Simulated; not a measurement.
InTe (GaSe-type monolayer), computed twice by G0W0.

The cell holds 4 atoms: 2 In and 2 Te. Cell: a = 4.388 Å, b = 4.388 Å, c = 34.400 Å, α = 90.0°, β = 90.0°, γ = 120.0°. Vacuum lies along c.

```xyz
4
Lattice="4.3876 0.0000 0.0000 -2.1938 3.7998 0.0000 0.0000 0.0000 34.4000" Properties=species:S:1:pos:R:3
In    0.0000    2.5332   18.6111
In    0.0000    2.5332   15.7889
Te    2.1938    1.2666   19.9916
Te    2.1938    1.2666   14.4084
```

The structure was relaxed with PBE. The runs that relaxed it are not among those shown. Spin-orbit coupling is left out unless a run names it.

The first (start PBE, 3×3×1 mesh, 698 empty bands, screening to 66 eV, PAW set soft_1 files; 1 × NVIDIA H100 80GB HBM3 (shared by 6 runs) with 3 threads of AMD EPYC 7R13 (Zen 3), shared host) gave, on its mesh: starting gap 1.38 eV, G0W0 gap 1.87 eV, mean of 1 + 4πα/V (set by the cell height) 3.78, 23 s.

Q: The second changes mesh from 3×3×1 to 6×6×1 and frequency model from contour deformation to plasmon pole. What does it give?

It gave: starting gap 1.36 eV, G0W0 gap 2.51 eV, mean of 1 + 4πα/V (set by the cell height) 2.60, 51 s. The G0W0 gap moves by +0.64 eV, −0.02 eV from the start and +0.66 eV from the correction. Σc changes by +0.001 eV at the valence top and +0.47 eV at the conduction bottom, and Σx − Vxc between them by +0.19 eV.

Limits: not at the basis limit; coarse mesh for a sheet; no spin-orbit coupling.

[Paths, hosts, dates, memory and timing lines, banners, echoed tables and standing remarks are left out of the program output.]

[Logs are printed without paths, hosts, clocks, repeated set-up lines and the standing remarks that a program may print on its own settings, such as how far it seeks lower states.]

[Runs of the session that timed out or met a known fault of the program may be left out.]

[Cells called generated may have been cut or substituted from an entry of the Crystallography Open Database or the Materials Project.]

[Hosts, paths, dates, database ids (printed as entryN), source tags and the programs' standing remarks are cut or masked in the printed files.]
